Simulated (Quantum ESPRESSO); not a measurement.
# Angle-resolved view of the (110) face of zinc-blende ZnS (14-atom slab), part 4 of 6

How far below the vacuum do the levels of the (110) face of zinc-blende ZnS (14-atom slab) lie, and where along the normal do they sit?

Quantum ESPRESSO 7.5; DFT, PBEsol, plane waves, ultrasoft GBRV pseudopotentials, scalar-relativistic.

So far: Starting point; Relaxation; Self-consistent run; Planar potential and vacuum level; Projected DOS and spectra.

## (5) Projected DOS and spectra (continued)

Shapes are the site's partial DOS without matrix elements, which overweights lines from ligand s bands. The intensity by emission energy less the core level's binding energy, zero at the valence-band maximum; read off at these points; values in % of the unpolarised maximum:

| emission energy less the core level's binding energy (eV) | S K-beta | S K-beta, E along x | S K-beta, E along y | S K-beta, E along z | S L2,3 | Zn L-alpha |
| --- | --- | --- | --- | --- | --- | --- |
| -14.50 | 0.294 | 0.295 | 0.292 | 0.296 | 0.169 | 0.260 |
| -14.00 | 0.330 | 0.330 | 0.327 | 0.334 | 0.291 | 0.305 |
| -13.50 | 0.385 | 0.381 | 0.379 | 0.396 | 0.998 | 0.378 |
| -13.00 | 0.501 | 0.484 | 0.482 | 0.537 | 11.5 | 0.538 |
| -12.50 | 0.710 | 0.653 | 0.668 | 0.809 | 51.0 | 0.930 |
| -12.00 | 0.902 | 0.739 | 0.825 | 1.14 | 99.3 | 1.35 |
| -11.50 | 0.839 | 0.684 | 0.745 | 1.09 | 40.1 | 1.15 |
| -11.00 | 0.720 | 0.687 | 0.689 | 0.783 | 2.29 | 0.877 |
| -10.50 | 0.764 | 0.773 | 0.757 | 0.762 | 0.451 | 0.916 |
| -10.00 | 0.884 | 0.911 | 0.884 | 0.856 | 0.236 | 1.11 |
| -9.50 | 1.06 | 1.11 | 1.07 | 1.01 | 0.148 | 1.42 |
| -9.00 | 1.32 | 1.39 | 1.33 | 1.24 | 0.104 | 1.93 |
| -8.50 | 1.73 | 1.84 | 1.76 | 1.60 | 0.0785 | 2.80 |
| -8.00 | 2.46 | 2.65 | 2.51 | 2.23 | 0.0636 | 4.46 |
| -7.50 | 4.09 | 4.49 | 4.19 | 3.58 | 0.0564 | 8.33 |
| -7.00 | 9.61 | 10.9 | 9.98 | 7.96 | 0.0664 | 21.0 |
| -6.50 | 27.0 | 30.3 | 28.2 | 22.7 | 0.310 | 63.2 |
| -6.22 | 33.4 | 36.4 | 34.4 | 29.4 | 0.782 | 92.1 |
| -6.00 | 30.1 | 32.4 | 30.5 | 27.4 | 1.73 | 99.6 |
| -5.50 | 18.2 | 20.0 | 18.2 | 16.5 | 2.92 | 58.7 |
| -5.00 | 25.1 | 27.5 | 25.5 | 22.2 | 0.976 | 20.3 |
| -4.50 | 40.2 | 43.8 | 40.3 | 36.4 | 2.40 | 10.0 |
| -4.00 | 39.0 | 43.5 | 37.4 | 36.2 | 2.96 | 6.39 |
| -3.50 | 36.5 | 38.8 | 34.9 | 35.9 | 2.65 | 4.30 |
| -3.00 | 50.0 | 50.7 | 49.5 | 49.7 | 2.71 | 3.38 |
| -2.50 | 71.2 | 73.3 | 70.0 | 70.4 | 2.48 | 2.99 |
| -2.00 | 87.9 | 88.1 | 85.2 | 90.2 | 1.91 | 2.70 |
| -1.50 | 98.3 | 93.9 | 97.8 | 103 | 1.23 | 2.50 |
| -1.22 | 99.9 | 91.0 | 100 | 109 | 1.20 | 2.38 |
| -1.12 | 99.1 | 88.4 | 99.6 | 109 | 1.20 | 2.32 |
| -1.00 | 96.7 | 84.1 | 97.8 | 108 | 1.17 | 2.24 |
| -0.50 | 69.9 | 56.8 | 72.5 | 80.3 | 0.609 | 1.67 |
| 0.00 | 31.8 | 27.0 | 33.5 | 34.9 | 0.105 | 1.01 |
| 0.50 | 12.0 | 10.7 | 12.4 | 12.9 | 0.0197 | 0.617 |
| 1.00 | 6.11 | 5.48 | 6.26 | 6.61 | 0.0133 | 0.458 |

Sums over each group's atoms; left-over states aren't shared out by site. Site centres, by row:

| group | element | shell | occupied states | centre of occupied part (eV) | centre up to the window's top (eV) |
| --- | --- | --- | --- | --- | --- |
| layer 1 | S | 3s | 1.565 | -10.77 | -8.795 |
| layer 1 | S | 3p | 4.552 | -2.124 | -1.216 |
| layer 1 | Zn | 4s | 0.7737 | -5.287 | -0.1544 |
| layer 1 | Zn | 4p | 1.062 | -5.753 | 0.5567 |
| layer 1 | Zn | 3d | 9.962 | -5.975 | -5.957 |
| layer 2 | Zn | 4s | 0.7272 | -5.661 | 0.0771 |
| layer 2 | Zn | 4p | 1.246 | -5.841 | -1.109 |
| layer 2 | Zn | 3d | 9.967 | -5.806 | -5.788 |
| layer 2 | S | 3s | 1.514 | -11.37 | -8.77 |
| layer 2 | S | 3p | 4.531 | -2.692 | -1.825 |
| layer 3 | Zn | 4s | 0.7351 | -5.606 | 0.09012 |
| layer 3 | Zn | 4p | 1.234 | -5.882 | -0.8858 |
| layer 3 | Zn | 3d | 9.965 | -5.888 | -5.872 |
| layer 3 | S | 3s | 1.512 | -11.36 | -8.661 |
| layer 3 | S | 3p | 4.518 | -2.683 | -1.762 |
| middle | Zn | 4s | 0.7365 | -5.701 | -0.01216 |
| middle | Zn | 4p | 1.235 | -5.921 | -0.7329 |
| middle | Zn | 3d | 9.964 | -5.88 | -5.863 |
| middle | S | 3s | 1.506 | -11.39 | -8.607 |
| middle | S | 3p | 4.517 | -2.692 | -1.836 |
| other layers | Zn | 4s | 2.236 | -5.513 | 0.005712 |
| other layers | Zn | 4p | 3.542 | -5.829 | -0.409 |
| other layers | Zn | 3d | 29.89 | -5.89 | -5.872 |
| other layers | S | 3s | 4.591 | -11.16 | -8.742 |
| other layers | S | 3p | 13.6 | -2.499 | -1.598 |

The broadened DOS, unweighted empty DOS by E, zero at the valence-band maximum; read off at these points:

E (eV), broadened DOS, unweighted empty DOS (states/eV/cell) and a bar:
```
    -0.97        0.0 
    -0.77        0.0 
    -0.57        0.0 
    -0.27        0.0 
    -0.07        0.0 
     0.03        0.0 
     0.13        0.0 
     0.33        0.0 
     0.63        0.0 
     0.83        0.0 
     1.03        0.0 
     1.23        0.0 
     1.53        0.0 
     1.73        0.0 
     1.93        0.0 
     2.13        0.1 
     2.43        0.2 #
     2.63        0.5 #
     2.83        1.0 ###
     3.03        1.9 #####
     3.33        4.0 ###########
     3.53        5.8 ################
     3.73        7.6 ######################
     3.93        9.1 ##########################
     4.23       10.2 #############################
     4.43       10.6 ##############################
     4.53       10.6 ##############################
     4.63       10.3 #############################
     4.83        9.0 ##########################
     5.13        7.7 ######################
     5.33        7.4 #####################
     5.53        7.0 ####################
```

The spectra weight each projected shell by its atomic cross section (Dirac–Hartree–Slater) and angular factor, for linear light with the analyser at 10° from the polarisation. Broadening, on top of any smearing of the DOS itself: a Gaussian of 0.3 eV and a Lorentzian of 0.2 eV plus 0 times the binding energy (full widths). Each atom is damped by exp[−depth/(λ cos θ)], θ = 75° from the normal, λ from the universal curve. Curves are cut 10 eV under the photon energy, above any shell that the free atom's threshold puts out of reach, or at the lower edge of the window: 10.8 eV at 21.2 eV, 14.8 eV at 100 eV, 14.8 eV at 150 eV, 14.8 eV at 1486.7 eV and 14.8 eV at 9251.7 eV. Dipole terms alone, which is rough above 3 keV; no background, satellites or final-state effects.

Share of each shell in the spectrum's area (%), by photon energy:

| shell | 21.2 eV | 100 eV | 150 eV | 1486.7 eV | 9251.7 eV |
| --- | --- | --- | --- | --- | --- |
| S 3s | 0.0 | 4.7 | 3.5 | 15.2 | 58.2 |
| S 3p | 77.8 | 12.4 | 9.3 | 8.3 | 3.9 |
| Zn 4s | 0.2 | 0.4 | 0.3 | 2.9 | 21.9 |
| Zn 3d | 20.7 | 82.4 | 86.8 | 72.6 | 14.6 |

Cross sections used, in Mb an electron:

| shell | 21.2 eV | 100 eV | 150 eV | 1486.7 eV | 9251.7 eV |
| --- | --- | --- | --- | --- | --- |
| S 3s | - | 0.12 | 0.067 | 9.8e-4 | 1.0e-5 |
| S 3p | 1.1 | 0.13 | 0.071 | 2.5e-4 | 5.0e-7 |
| Zn 4s | 0.018 | 0.026 | 0.016 | 4.0e-4 | 7.9e-6 |
| Zn 3d | 0.39 | 0.78 | 0.51 | 0.0011 | 8.4e-7 |

Measured cost of this study's runs, whether or not they are used above (PBEsol, ZnS, 14 atoms, k-mesh 8×6×1, cutoff 544.2 eV), all on 4 MPI ranks of Arm Neoverse V2, shared host:

| program | run | wall time |
| --- | --- | --- |
| Quantum ESPRESSO's pw.x | SCF | 5.2 min |
| Quantum ESPRESSO's projwfc.x | projections | 4.5 s |

Each time is that of one step. Some steps read the files of earlier runs, which need not all be listed here.

[end of part 4 of 6]

[Logs are printed without paths, hosts, clocks, repeated set-up lines and the standing remarks that a program may print on its own settings, such as how far it seeks lower states.]

[Hosts, paths, dates, database ids (printed as entryN), source tags and the programs' standing remarks are cut or masked in the printed files.]

[Maps of the electrostatic potential energy from the unnamed code leave out the sawtooth potential of an applied field or a dipole correction, so their vacuum need not be flat; work functions include it.]
